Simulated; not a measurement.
# Carriers in InGa7As8 (alloy, x = 0.875, one random ordering in a cell of 16 atoms, cell built by hand)

Aim: where do the bands of InGa7As8 (alloy, x = 0.875, one random ordering in a cell of 16 atoms, cell built by hand) have their extrema, how heavy are electrons and holes, and what Seebeck coefficient follows?

Main program and level: unnamed code; DFT r2SCAN, scalar-relativistic, plane waves, PAW; PAW set soft_1.

The structure was built from a prototype and need not be the compound's stable phase.

**1. The structure**

It takes space group F-43m (No. 216, cubic). The conventional cell has a = 11.407 Å, b = 11.407 Å, c = 11.407 Å, α = 90.00°, β = 90.00°, γ = 90.00°. Nearest to In lie 4 As at 2.47 Å. Ga has 4 As at 2.47 Å nearest. Nearest to Ga lie 4 As at 2.47 Å. As has 3 Ga at 2.47 Å and 1 In at 2.47 Å nearest. Nearest to As lie 4 Ga at 2.47 Å. Farther neighbours are not listed.

Coordinates:

```cif
data_structure
_symmetry_space_group_name_H-M 'P 1'
_symmetry_Int_Tables_number 1
_cell_length_a 8.0661
_cell_length_b 8.0661
_cell_length_c 8.0661
_cell_angle_alpha 60.000
_cell_angle_beta 60.000
_cell_angle_gamma 60.000
_cell_volume 371.09
loop_
_atom_site_label
_atom_site_type_symbol
_atom_site_fract_x
_atom_site_fract_y
_atom_site_fract_z
_atom_site_occupancy
In1 In 0.00000 0.00000 0.00000 1
Ga2 Ga 0.00000 0.50000 0.00000 1
Ga3 Ga 0.50000 0.50000 0.00000 1
Ga4 Ga 0.50000 0.00000 0.00000 1
Ga5 Ga 0.00000 0.50000 0.50000 1
Ga6 Ga 0.00000 0.00000 0.50000 1
Ga7 Ga 0.50000 0.00000 0.50000 1
Ga8 Ga 0.50000 0.50000 0.50000 1
As9 As 0.87500 0.37500 0.87500 1
As10 As 0.87500 0.87500 0.87500 1
As11 As 0.37500 0.87500 0.87500 1
As12 As 0.37500 0.37500 0.87500 1
As13 As 0.87500 0.87500 0.37500 1
As14 As 0.87500 0.37500 0.37500 1
As15 As 0.37500 0.37500 0.37500 1
As16 As 0.37500 0.87500 0.37500 1
```

**2. A first look on a coarse mesh**

A coarse mesh with broad smearing shows cheaply whether there is a gap and how far the cell is from rest. The later settings follow from it.

Input file input.yaml:

```yaml
crystal:
  lattice:
    - [0.0, 5.703625, 5.703625]
    - [5.703625, 0.0, 5.703625]
    - [5.703625, 5.703625, 0.0]
  atoms:
    - { symbol: In, position: [0.0, 0.0, 0.0] }
    - { symbol: Ga, position: [0.0, 0.5, 0.0] }
    - { symbol: Ga, position: [0.5, 0.5, 0.0] }
    - { symbol: Ga, position: [0.5, 0.0, 0.0] }
    - { symbol: Ga, position: [0.0, 0.5, 0.5] }
    - { symbol: Ga, position: [0.0, 0.0, 0.5] }
    - { symbol: Ga, position: [0.5, 0.0, 0.5] }
    - { symbol: Ga, position: [0.5, 0.5, 0.5] }
    - { symbol: As, position: [0.875, 0.375, 0.875] }
    - { symbol: As, position: [0.875, 0.875, 0.875] }
    - { symbol: As, position: [0.375, 0.875, 0.875] }
    - { symbol: As, position: [0.375, 0.375, 0.875] }
    - { symbol: As, position: [0.875, 0.875, 0.375] }
    - { symbol: As, position: [0.875, 0.375, 0.375] }
    - { symbol: As, position: [0.375, 0.375, 0.375] }
    - { symbol: As, position: [0.375, 0.875, 0.375] }
kpoints:
  mp_grid: { grid: [4, 4, 4] }
hamiltonian:
  xc: r2scan
  pseudopotentials: { kind: paw, paw: { folder: soft_1 } }
scf:
  occupations: { method: gaussian, width: 0.1 }
output:
  forces: true
  stress: true
  eigenvalues: true
```

Started as:

```bash
$ dft run input.yaml --threads 4 --pin off --max-ram 10240MiB --backend cpu --events-out ev --progress --plain --runs-dir out
```

Numbers of over 12 decimals in the logs are rounded to 6 here.

Output:

```text
Engine: dft, x86_64-unknown-linux-gnu
Pseudopotentials: kind: paw
Pseudopotential: In, paw, valence charge 13, recommended cutoff 500 eV (meta_gga), soft_1/In.paw
Pseudopotential: Ga, paw, valence charge 13, recommended cutoff 500 eV (meta_gga), soft_1/Ga.paw
Pseudopotential: As, paw, valence charge 15, recommended cutoff 500 eV (meta_gga), soft_1/As.paw
Functional definition: r2SCAN
  parameter k0 = 0.174
  parameter k1 = 0.065
  parameter a1 = 4.9479
  exchange = r2scan_x(k0 = k0, k1 = k1, a1 = a1)
  correlation = r2scan_c
Crystal: 16 atoms, lattice volume = 371.093 Å³
Basis set: ecut = 500 eV, 9409 PW (Γ), exchange–correlation on 240×240×240 points (64 copies of the dense FFT grid, shifted against one another)
Bands: 135, of which v1, the nominal top of the filled ones, is band 112 counted from 1 (111 counted from 0)
Symmetry: 24 space group operations
Space group: F-43m (ITA 216), of the structure as read, at distance tolerance 7.2e-5 Å
k-points: 8 of 64 (time reversal used)
Non-local potential: In, projectors of the file, l = 0: 2, l = 1: 2, l = 2: 2, l = 3: 1
Non-local potential: Ga, projectors of the file, l = 0: 2, l = 1: 2, l = 2: 3, l = 3: 1
Non-local potential: As, projectors of the file, l = 0: 2, l = 1: 2, l = 2: 3, l = 3: 1
PAW form: soft (Blöchl's): semilocal exchange-correlation on the pseudo side does not see the compensation charge
PAW frozen core: In, regenerated for the run's functional (the file was generated under x = pbe(κ = 0.804, μ = 0.219515), c = pbe(β = 0.066725))
PAW frozen core: Ga, regenerated for the run's functional (the file was generated under x = pbe(κ = 0.804, μ = 0.219515), c = pbe(β = 0.066725))
PAW frozen core: As, regenerated for the run's functional (the file was generated under x = pbe(κ = 0.804, μ = 0.219515), c = pbe(β = 0.066725))
PAW one-centre angular grid: In, 590 points (default); XC on 160 Gauss nodes
PAW one-centre angular grid: Ga, 590 points (default); XC on 160 Gauss nodes
PAW one-centre angular grid: As, 590 points (default); XC on 160 Gauss nodes
Initial density: superposition of atomic densities (chi_scale 0.1, normalization cell, long waves kept (reshape's long-wave potential 0.01 eV rms))
Initial wavefunctions: pseudopotential atomic-orbital guess
Functional: x = r2scan, c = r2scan; τ floored in thin density (d = 2e-4 eV/Å³)
iter 1 solved again at ethr=1.96e-3 eV; its pass at ethr=3.10e-3 eV (dr2=4.40e0 eV) is discarded
SCF iter   1: F=—  HF=-71067.057660 eV  |F-HF|=—  |Δ(HF+E_count)|=         —  Δρ=4.69e-2  dr2=4.41e0  dr2_τ=5.88e-2  ethr=1.96e-3  ⟨swp⟩=1.2  Hψ=5202  notcnv=0
preconditioner: auto → Resta (q_TF=auto, 2.508 Å⁻¹)  ε∞=3.2  [insulator: Δε(μ)=0.660 eV  Ē_g=15.468 eV  σ=0.100 eV  W_gap=1.00  n_scr=112 (ndim 8)  ℏωp=23.1 eV  f_vac=0.001  D(μ)=0.00/eV (n_scr^D=0)  ε∞_Penn≈3.2]
SCF iter   2: F=—  HF=-71067.106424 eV  |F-HF|=—  |Δ(HF+E_count)|=   4.88e-2  Δρ=2.57e-2  dr2=1.52e0  dr2_τ=7.21e-3  ethr=1.96e-3  ⟨swp⟩=2.5  Hψ=1268  notcnv=0
SCF iter   3: F=—  HF=-71067.170500 eV  |F-HF|=—  |Δ(HF+E_count)|=   6.41e-2  Δρ=4.98e-3  dr2=9.47e-2  dr2_τ=1.32e-3  ethr=6.79e-4  ⟨swp⟩=2.9  Hψ=1841  notcnv=0
SCF iter   4: F=—  HF=-71067.084613 eV  |F-HF|=—  |Δ(HF+E_count)|=   8.59e-2  Δρ=2.33e-3  dr2=1.63e-2  dr2_τ=1.31e-4  ethr=4.23e-5  ⟨swp⟩=2.4  Hψ=2003  notcnv=0
SCF iter   5: F=—  HF=-71067.091400 eV  |F-HF|=—  |Δ(HF+E_count)|=   6.79e-3  Δρ=4.97e-4  dr2=6.16e-4  dr2_τ=2.87e-5  ethr=7.27e-6  ⟨swp⟩=2.0  Hψ=1758  notcnv=0
SCF iter   6: F=—  HF=-71067.090766 eV  |F-HF|=—  |Δ(HF+E_count)|=   6.33e-4  Δρ=1.82e-4  dr2=8.89e-5  dr2_τ=2.18e-6  ethr=2.75e-7  ⟨swp⟩=2.0  Hψ=1962  notcnv=0
SCF iter   7: F=—  HF=-71067.090687 eV  |F-HF|=—  |Δ(HF+E_count)|=   7.97e-5  Δρ=7.10e-5  dr2=1.33e-5  dr2_τ=2.19e-7  ethr=3.97e-8  ⟨swp⟩=2.0  Hψ=1802  notcnv=0
SCF iter   8: F=—  HF=-71067.090705 eV  |F-HF|=—  |Δ(HF+E_count)|=   1.79e-5  Δρ=1.48e-5  dr2=6.34e-7  dr2_τ=1.23e-8  ethr=5.92e-9  ⟨swp⟩=2.0  Hψ=1642  notcnv=0
SCF iter   9: F=-71067.090705 eV  HF=-71067.090705 eV  |F-HF|=5.84e-8  |Δ(HF+E_count)|=   4.18e-7  Δρ=4.09e-6  dr2=5.61e-8  dr2_τ=1.32e-9  ethr=4.46e-11  ⟨swp⟩=7.4  Hψ=4899  notcnv=0
SCF 1 converged in 9 iterations: F = -71067.090705 eV  dr2 = 5.61e-8
  greatest PAW one-centre occupation: 0.999 electrons in one spin orbital (limit 2), on the As atom at site 15 (counted from 0), in its partial waves of l = 2
SCF converged after 9 iterations
Free energy (F): -71067.090705 eV
Harris-Foulkes:  -71067.090705 eV  (|F-HF|=5.84e-8)
Internal energy: -71067.090705 eV  (E = F + TS)
E sigma→0 (E₀):  -71067.090705 eV
Fermi energy:    8.079876 eV
--- Per-component energies (eV) ---
  E_band       = -2703.613256
  E_kinetic    = 1780.982420
  E_local      = -29134.438100  (includes V_loc(G=0)·N_el)
  E_nonlocal   = -3455.032772
  E_hartree    = 16700.484221
  E_xc         = -1063.407720
  E_vxc        = -1125.627086  (∫ρ·V_xc dr)
  E_paw        = -34479.571852  (= ΣΔE_a)
  E_vpaw       = -4231.065166  (= ΣTr[D̂ρ^β])
  E_aug_tail   = 0.000307  (compensation charges beyond the density's cutoff)
  E_vtau       = 60.592515  (kinetic-family band-sum trace: ∫τ·v_τ [+ j·A + Jᵃ·Aᵃ] dr)
  E_ewald      = -21400.842147
  E_core_change = -15.265062  (= ΣΔE_core)
  E_smearing   = -0.000000  (= −TS)
  E_closure    = 0.000000  (closes the sum)
  Σ components = -71067.090705   (vs F -71067.090705, Δ=0.00e0)
--- Forces (eV/Å), atoms counted from 1 ---
  atom   1  In    -0.00000000     0.00000000     0.00000000
  atom   2  Ga    -0.00000000    -0.10087276    -0.00000000
  atom   3  Ga    -0.00000000    -0.00000000     0.10087276
  atom   4  Ga    -0.10087276     0.00000000     0.00000000
  atom   5  Ga     0.10087276     0.00000000     0.00000000
  atom   6  Ga    -0.00000000     0.00000000    -0.10087276
  atom   7  Ga    -0.00000000     0.10087276    -0.00000000
  atom   8  Ga    -0.00000000    -0.00000000    -0.00000000
  atom   9  As     0.92294499    -0.92294499     0.92294499
  atom  10  As    -0.92294499    -0.92294499    -0.92294499
  atom  11  As    -0.92294499     0.92294499     0.92294499
  atom  12  As     0.00013586     0.00013586    -0.00013586
  atom  13  As     0.92294499     0.92294499    -0.92294499
  atom  14  As    -0.00013586     0.00013586     0.00013586
  atom  15  As    -0.00013586    -0.00013586    -0.00013586
  atom  16  As     0.00013586    -0.00013586     0.00013586
  max |Σ_I F_I| component: 8.11e-16 eV/Å
--- Stress (GPa, compression-positive) ---
        1.130601      -0.000000      -0.000000
       -0.000000       1.130601       0.000000
       -0.000000       0.000000       1.130601
  P = ⅓ Tr σ = 1.1306 GPa (11.306 kbar)
--- Band table (eV; the first three rows and the last of 8) ---
  k-point 0: bands = [... 108 lower, 6.5526, 7.6712, 7.6712, 7.6712, 8.4753, 8.9094, 8.9094, 8.9094, ... 19 higher]
  k-point 1: bands = [... 108 lower, 6.6290, 6.6290, 7.4344, 7.4344, 9.0912, 9.5061, 9.6577, 9.6577, ... 19 higher]
  k-point 2: bands = [... 108 lower, 6.9402, 6.9402, 7.0223, 7.0223, 9.3492, 9.4954, 10.1287, 10.1287, ... 19 higher]
  k-point 7: bands = [... 108 lower, 6.3338, 6.3427, 6.3449, 6.4171, 10.9249, 10.9266, 10.9417, 11.0763, ... 19 higher]
```

Elapsed: 65 s, on 4 threads of Intel Xeon at 2.50GHz (Skylake/Cascade Lake), shared host; peak memory 2.2 GiB; 2.6 min of CPU time.

Numbers from this step:

- free energy: -71067.0907 eV
- pressure: 1.131 GPa
- energy per atom: -4441.6932 eV
- volume per atom: 23.19 Å³/atom
- VBM k: 0, 0, 0
- CBM k: 0, 0, 0
- gap on the ground-state mesh: 0.8040 eV
- direct gap on the ground-state mesh: 0.8040 eV

Force by atom:

| atom | x (eV/Å) | y (eV/Å) | z (eV/Å) | size |
| --- | --- | --- | --- | --- |
| In1 | 0.00 | 0.00 | 0.00 | 0.00 |
| Ga2 | 0.00 | -0.10 | 0.00 | 0.10 |
| Ga3 | 0.00 | 0.00 | 0.10 | 0.10 |
| Ga4 | -0.10 | 0.00 | 0.00 | 0.10 |
| Ga5 | 0.10 | 0.00 | 0.00 | 0.10 |
| Ga6 | 0.00 | 0.00 | -0.10 | 0.10 |
| Ga7 | 0.00 | 0.10 | 0.00 | 0.10 |
| Ga8 | 0.00 | 0.00 | 0.00 | 0.00 |
| As9 | 0.92 | -0.92 | 0.92 | 1.60 |
| As10 | -0.92 | -0.92 | -0.92 | 1.60 |
| As11 | -0.92 | 0.92 | 0.92 | 1.60 |
| As12 | 0.00 | 0.00 | 0.00 | 0.00 |
| As13 | 0.92 | 0.92 | -0.92 | 1.60 |
| As14 | 0.00 | 0.00 | 0.00 | 0.00 |
| As15 | 0.00 | 0.00 | 0.00 | 0.00 |
| As16 | 0.00 | 0.00 | 0.00 | 0.00 |

The cell starts compressed (1.1 GPa), and the mesh shows a gap of 0.80 eV.

**3. Rough relaxation**

The start is far from rest, so a rough relaxation on the coarse mesh comes first.

Edit input.yaml of step 2 so:

```diff
@@ -33 +33,6 @@
   eigenvalues: true
+relax:
+  adjacent_minimum: "off"
+  f_tol: 0.05
+  max_steps: 80
+  cell: { stress_tol: 0.5 }
```

Output:

```text
[...]
Crystal: 16 atoms, lattice volume = 371.093 Å³
Basis set: ecut = 500 eV, 9409 PW (Γ), exchange–correlation on 240×240×240 points (64 copies of the dense FFT grid, shifted against one another)
Bands: 135, of which v1, the nominal top of the filled ones, is band 112 counted from 1 (111 counted from 0)
Symmetry: 24 space group operations
[...]
k-points: 8 of 64 (time reversal used)
[...]
SCF iter   9: F=-71067.090705 eV  HF=-71067.090705 eV  |F-HF|=5.86e-8  |Δ(HF+E_count)|=   4.18e-7  Δρ=4.10e-6  dr2=5.61e-8  dr2_τ=1.32e-9  ethr=4.46e-11  ⟨swp⟩=7.4  Hψ=4899  notcnv=0
SCF 1 converged in 9 iterations: F = -71067.090705 eV  dr2 = 5.61e-8
[...]
relax step   1: F+E_penalty+E_count = -71067.09070507 eV  Δ(F+E_penalty+E_count) = +0.000e0 eV  max|allowed force component| = 9.229e-1 eV/Å  Δτ_max = 0.0000 Å  P = +1.131 GPa  Ω = 371.093 Å³  (9 SCF iters, dr2 threshold 1.00e-7 eV, accepted)
Crystal: 16 atoms, lattice volume = 377.056 Å³
Basis set: ecut = 500 eV, 9577 PW (Γ), exchange–correlation on 240×240×240 points (64 copies of the dense FFT grid, shifted against one another)
[...]
SCF iter   7: F=-71067.311160 eV  HF=-71067.311160 eV  |F-HF|=1.25e-7  |Δ(HF+E_count)|=   2.66e-6  Δρ=1.59e-5  dr2=1.13e-6  dr2_τ=1.05e-8  ethr=7.14e-10  ⟨swp⟩=6.9  Hψ=4778  notcnv=0
SCF 2 converged in 7 iterations: F = -71067.311160 eV  dr2 = 1.13e-6
[...]
relax step   2: F+E_penalty+E_count = -71067.31115998 eV  Δ(F+E_penalty+E_count) = -2.205e-1 eV  max|allowed force component| = 4.052e-1 eV/Å  Δτ_max = 0.1505 Å  P = -0.465 GPa  Ω = 377.056 Å³  energy of the carried Pulay correction = -1.318e-3 eV  (7 SCF iters, dr2 threshold 1.60e-6 eV, accepted)
Crystal: 16 atoms, lattice volume = 375.428 Å³
Basis set: ecut = 500 eV, 9505 PW (Γ), exchange–correlation on 240×240×240 points (64 copies of the dense FFT grid, shifted against one another)
[...]
SCF iter   6: F=-71067.396278 eV  HF=-71067.396279 eV  |F-HF|=4.96e-7  |Δ(HF+E_count)|=   1.69e-6  Δρ=1.51e-5  dr2=9.80e-7  dr2_τ=1.16e-8  ethr=7.14e-10  ⟨swp⟩=6.8  Hψ=4722  notcnv=0
SCF 3 converged in 6 iterations: F = -71067.396278 eV  dr2 = 9.80e-7
relax step   3: F+E_penalty+E_count = -71067.39627827 eV  Δ(F+E_penalty+E_count) = -8.512e-2 eV  max|allowed force component| = 5.363e-2 eV/Å  Δτ_max = 0.0471 Å  P = -0.110 GPa  Ω = 375.428 Å³  energy of the carried Pulay correction = -9.603e-4 eV  (6 SCF iters, dr2 threshold 1.60e-6 eV, accepted)
[...]
relax step   4: F+E_penalty+E_count = -71067.39827451 eV  Δ(F+E_penalty+E_count) = -1.996e-3 eV  max|allowed force component| = 6.209e-3 eV/Å  Δτ_max = 0.0076 Å  P = -0.005 GPa  Ω = 374.968 Å³  energy of the carried Pulay correction = -8.588e-4 eV  (6 SCF iters, dr2 threshold 1.80e-7 eV, accepted)
[...]
SCF iter   4: F=-71067.399109 eV  HF=-71067.399109 eV  |F-HF|=1.74e-8  |Δ(HF+E_count)|=   1.65e-6  Δρ=1.27e-6  dr2=1.71e-9  dr2_τ=9.07e-10  ethr=6.01e-12  ⟨swp⟩=5.1  Hψ=4161  notcnv=0
SCF 5 converged in 4 iterations: F = -71067.399109 eV  dr2 = 1.71e-9
relax step   5: F+E_penalty+E_count = -71067.39910896 eV  Δ(F+E_penalty+E_count) = -8.344e-4 eV  max|allowed force component| = 6.218e-3 eV/Å  Δτ_max = 0.0000 Å  P = -0.003 GPa  Ω = 374.968 Å³  stress off target by 2.77e-3 GPa  SCF on the basis re-selected at this cell (its energy is not comparable with the rows above)  (4 SCF iters)
basis re-selected at this cell: Δ(F+E_penalty+E_count) = -8.344e-4 eV, ΔP = +0.002 GPa vs the last step (what re-selecting the basis moved, of the pressure what is left beyond the Pulay correction that the steps carried, after the strain that the cell walked since its last selection, with what the two solves' SCF thresholds leave and, on support functions, any second-order correction that the steps lacked; it is no m [...]
SCF converged after 4 iterations
Free energy (F): -71067.399109 eV
[...]
Internal energy: -71067.399109 eV  (E = F + TS)
E sigma→0 (E₀):  -71067.399109 eV
Entropy (-TS):   -0.000000 eV (-0.000 meV/atom)
Fermi energy:    7.888329 eV
[...]
--- Forces (eV/Å), atoms counted from 1 ---
  atom   1  In     0.00000000     0.00000000     0.00000000
  atom   2  Ga    -0.00000000    -0.00548490    -0.00000000
  atom   3  Ga     0.00000000     0.00000000     0.00548490
  atom   4  Ga    -0.00548490     0.00000000     0.00000000
  atom   5  Ga     0.00548490    -0.00000000    -0.00000000
  atom   6  Ga    -0.00000000    -0.00000000    -0.00548490
  atom   7  Ga     0.00000000     0.00548490     0.00000000
  atom   8  Ga    -0.00000000    -0.00000000    -0.00000000
  atom   9  As     0.00621822    -0.00621822     0.00621822
  atom  10  As    -0.00621822    -0.00621822    -0.00621822
  atom  11  As    -0.00621822     0.00621822     0.00621822
  atom  12  As    -0.00168648    -0.00168648     0.00168648
  atom  13  As     0.00621822     0.00621822    -0.00621822
  atom  14  As     0.00168648    -0.00168648    -0.00168648
  atom  15  As     0.00168648     0.00168648     0.00168648
  atom  16  As    -0.00168648     0.00168648    -0.00168648
  max |Σ_I F_I| component: 3.64e-17 eV/Å
--- Stress (GPa, compression-positive) ---
       -0.002773      -0.000000      -0.000000
       -0.000000      -0.002773       0.000000
       -0.000000       0.000000      -0.002773
  P = ⅓ Tr σ = -0.0028 GPa (-0.028 kbar)
--- Band table (eV; the first three rows and the last of 8) ---
  k-point 0: bands = [... 108 lower, 6.5157, 7.5384, 7.5384, 7.5384, 8.2229, 8.7582, 8.7582, 8.7582, ... 19 higher]
  k-point 1: bands = [... 108 lower, 6.5266, 6.5266, 7.3187, 7.3187, 8.8986, 9.2773, 9.5354, 9.5354, ... 19 higher]
  k-point 2: bands = [... 108 lower, 6.7665, 6.7665, 6.9672, 6.9672, 9.1137, 9.3396, 9.9087, 9.9428, ... 19 higher]
  k-point 7: bands = [... 108 lower, 6.1462, 6.1912, 6.3529, 6.3612, 10.6641, 10.7333, 10.8143, 10.8621, ... 19 higher]
--- Relaxed structure (4 steps of the walk, 4 accepted, 1 SCFs on fresh bases) ---
  F+E_penalty+E_count = -71067.39910896 eV   max|allowed force component| = 6.218e-3 eV/Å   (the final SCF, on the basis selected at the relaxed cell)
  cell:  # Å, volume = 374.9677 Å³
    - [0, 5.723407, 5.723407]
    - [5.723407, 0, 5.723407]
    - [5.723407, 5.723407, 0]
  atoms:
    - { symbol: In, position: [-1.1212340838974926e-19, 1.3439958224201783e-19, -1.1152937708702626e-19] }
    - { symbol: Ga, position: [-4.177492497550728e-5, 0.500042, -4.177492497553503e-5] }
    - { symbol: Ga, position: [0.500042, 0.500042, -4.177492497553503e-5] }
    - { symbol: Ga, position: [0.500042, -4.177492497550728e-5, -4.177492497553503e-5] }
    - { symbol: Ga, position: [-4.177492497550728e-5, 0.500042, 0.500042] }
    - { symbol: Ga, position: [-4.1774924975530574e-5, -4.1774924975530574e-5, 0.500042] }
    - { symbol: Ga, position: [0.500042, -4.177492497550728e-5, 0.500042] }
    - { symbol: Ga, position: [0.500000, 0.500000, 0.500000] }
    - { symbol: As, position: [0.870152, 0.389543, 0.870152] }
    - { symbol: As, position: [0.870152, 0.870152, 0.870152] }
    - { symbol: As, position: [0.389543, 0.870152, 0.870152] }
    - { symbol: As, position: [0.374982, 0.374982, 0.875053] }
    - { symbol: As, position: [0.870152, 0.870152, 0.389543] }
    - { symbol: As, position: [0.875053, 0.374982, 0.374982] }
    - { symbol: As, position: [0.374982, 0.374982, 0.374982] }
    - { symbol: As, position: [0.374982, 0.875053, 0.374982] }
```

Elapsed: 5 min, on 4 threads; peak memory 2.2 GiB.

Relaxation path:

```
step  energy less that of the first step (eV)  largest force component (eV/Å)  pressure (GPa)  volume (Å³)
   1                                   0.0000                          0.9229            1.13       371.09
   2                                  -0.2205                          0.4052           -0.46       377.06
   3                                  -0.3056                          0.0536           -0.11       375.43
   4                                  -0.3076                          0.0062            0.00       374.97
  5*                                  -0.3084                          0.0062            0.00       374.97
```

Relaxation steps marked * repeat the geometry before them on a plane-wave basis chosen anew for their cell, so energy and pressure can jump there.

Forces are held to the 24 operations that the run works with; a distortion that breaks them can't arise in this run.

```
conventional cell, symmetrised  before   after  change
                         a (Å)  11.407  11.447  +0.3 %
                         b (Å)  11.407  11.447  +0.3 %
                         c (Å)  11.407  11.447  +0.3 %
              volume (Å³/atom)   23.19   23.44  +1.0 %
```

The atoms that moved most (Å, as changes of fractional coordinates times the final cell):

```
atom      dx      dy      dz  length
As10  -0.055  -0.055  -0.055   0.096
As13   0.055   0.055  -0.055   0.096
 As9   0.055  -0.055   0.055   0.096
As11  -0.055   0.055   0.055   0.096
```

The relaxed structure:

```cif
data_structure
_symmetry_space_group_name_H-M 'P 1'
_symmetry_Int_Tables_number 1
_cell_length_a 8.0941
_cell_length_b 8.0941
_cell_length_c 8.0941
_cell_angle_alpha 60.000
_cell_angle_beta 60.000
_cell_angle_gamma 60.000
_cell_volume 374.97
loop_
_atom_site_label
_atom_site_type_symbol
_atom_site_fract_x
_atom_site_fract_y
_atom_site_fract_z
_atom_site_occupancy
In1 In 0.00000 0.00000 0.00000 1
Ga2 Ga 0.99996 0.50004 0.99996 1
Ga3 Ga 0.50004 0.50004 0.99996 1
Ga4 Ga 0.50004 0.99996 0.99996 1
Ga5 Ga 0.99996 0.50004 0.50004 1
Ga6 Ga 0.99996 0.99996 0.50004 1
Ga7 Ga 0.50004 0.99996 0.50004 1
Ga8 Ga 0.50000 0.50000 0.50000 1
As9 As 0.87015 0.38954 0.87015 1
As10 As 0.87015 0.87015 0.87015 1
As11 As 0.38954 0.87015 0.87015 1
As12 As 0.37498 0.37498 0.87505 1
As13 As 0.87015 0.87015 0.38954 1
As14 As 0.87505 0.37498 0.37498 1
As15 As 0.37498 0.37498 0.37498 1
As16 As 0.37498 0.87505 0.37498 1
```

This step gave:

```yaml
free_energy: -71067.3991 eV
pressure: -0.002773 GPa
energy_per_atom: -4441.7124 eV
volume_per_atom: 23.44 Å³/atom
gap_on_the_ground_state_mesh: 0.6845 eV
direct_gap_on_the_ground_state_mesh: 0.6845 eV
```

The relaxation ends with a largest force component of 0.0062 eV/Å and a pressure of 0.00 GPa.

(Part 1 of 3 ends here.)

[Launcher and loader lines and one remark on files are left out of these logs.]

[Logs are printed without paths, hosts, clocks, repeated set-up lines and the standing remarks that a program may print on its own settings, such as how far it seeks lower states.]

[Hosts, paths, dates, database ids (printed as entryN), source tags and the programs' standing remarks are cut or masked in the printed files.]
